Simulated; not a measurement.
Two G0W0 runs on WSe2 (2H monolayer).

The cell holds 3 atoms: 1 W and 2 Se. Its edges and angles: a = 3.285 Å, b = 3.285 Å, c = 29.900 Å, α = 90.0°, β = 90.0°, γ = 120.0°. Vacuum lies along c.

```xyz
3
Lattice="3.2850 0.0000 0.0000 -1.6425 2.8449 0.0000 0.0000 0.0000 29.9000" Properties=species:S:1:pos:R:3
W     0.0000    1.8966   14.9500
Se    1.6425    0.9483   16.6348
Se    1.6425    0.9483   13.2652
```

The structure was relaxed with PBE-D3(BJ). The runs that relaxed it are not among those shown. Spin-orbit coupling is left out unless a run names it. PAW set soft_2, made with PBE.

The first (start PBE, 9×9×1 mesh, 541 empty bands, screening to 90 eV; 1 × NVIDIA H100 80GB HBM3 (shared by 6 runs) with 3 threads of AMD EPYC 7R13 (Zen 3), shared host) gave, on its mesh: starting gap 1.67 eV, G0W0 gap 2.41 eV, mean of 1 + 4πα/V (set by the cell height) 3.02, 1.9 min.

Q: The second changes empty bands from 541 to 224 and screening cutoff (eV) from 90.0 to 50. What does it give?

It gave: starting gap 1.67 eV, G0W0 gap 2.38 eV, mean of 1 + 4πα/V (set by the cell height) 3.08, 28 s. The G0W0 gap moves by −0.03 eV, +0.00 eV from the start and −0.03 eV from the correction.

Limits: not at the basis limit; coarse mesh for a sheet; no spin-orbit coupling.

[Paths, hosts, dates, memory and timing lines, banners, echoed tables and standing remarks are left out of the program output.]

[Logs are printed without paths, hosts, clocks, repeated set-up lines and the standing remarks that a program may print on its own settings, such as how far it seeks lower states.]

[Runs of the session that timed out or met a known fault of the program may be left out.]

[Cells called generated may have been cut or substituted from an entry of the Crystallography Open Database or the Materials Project.]

[Hosts, paths, dates, database ids (printed as entryN), source tags and the programs' standing remarks are cut or masked in the printed files.]
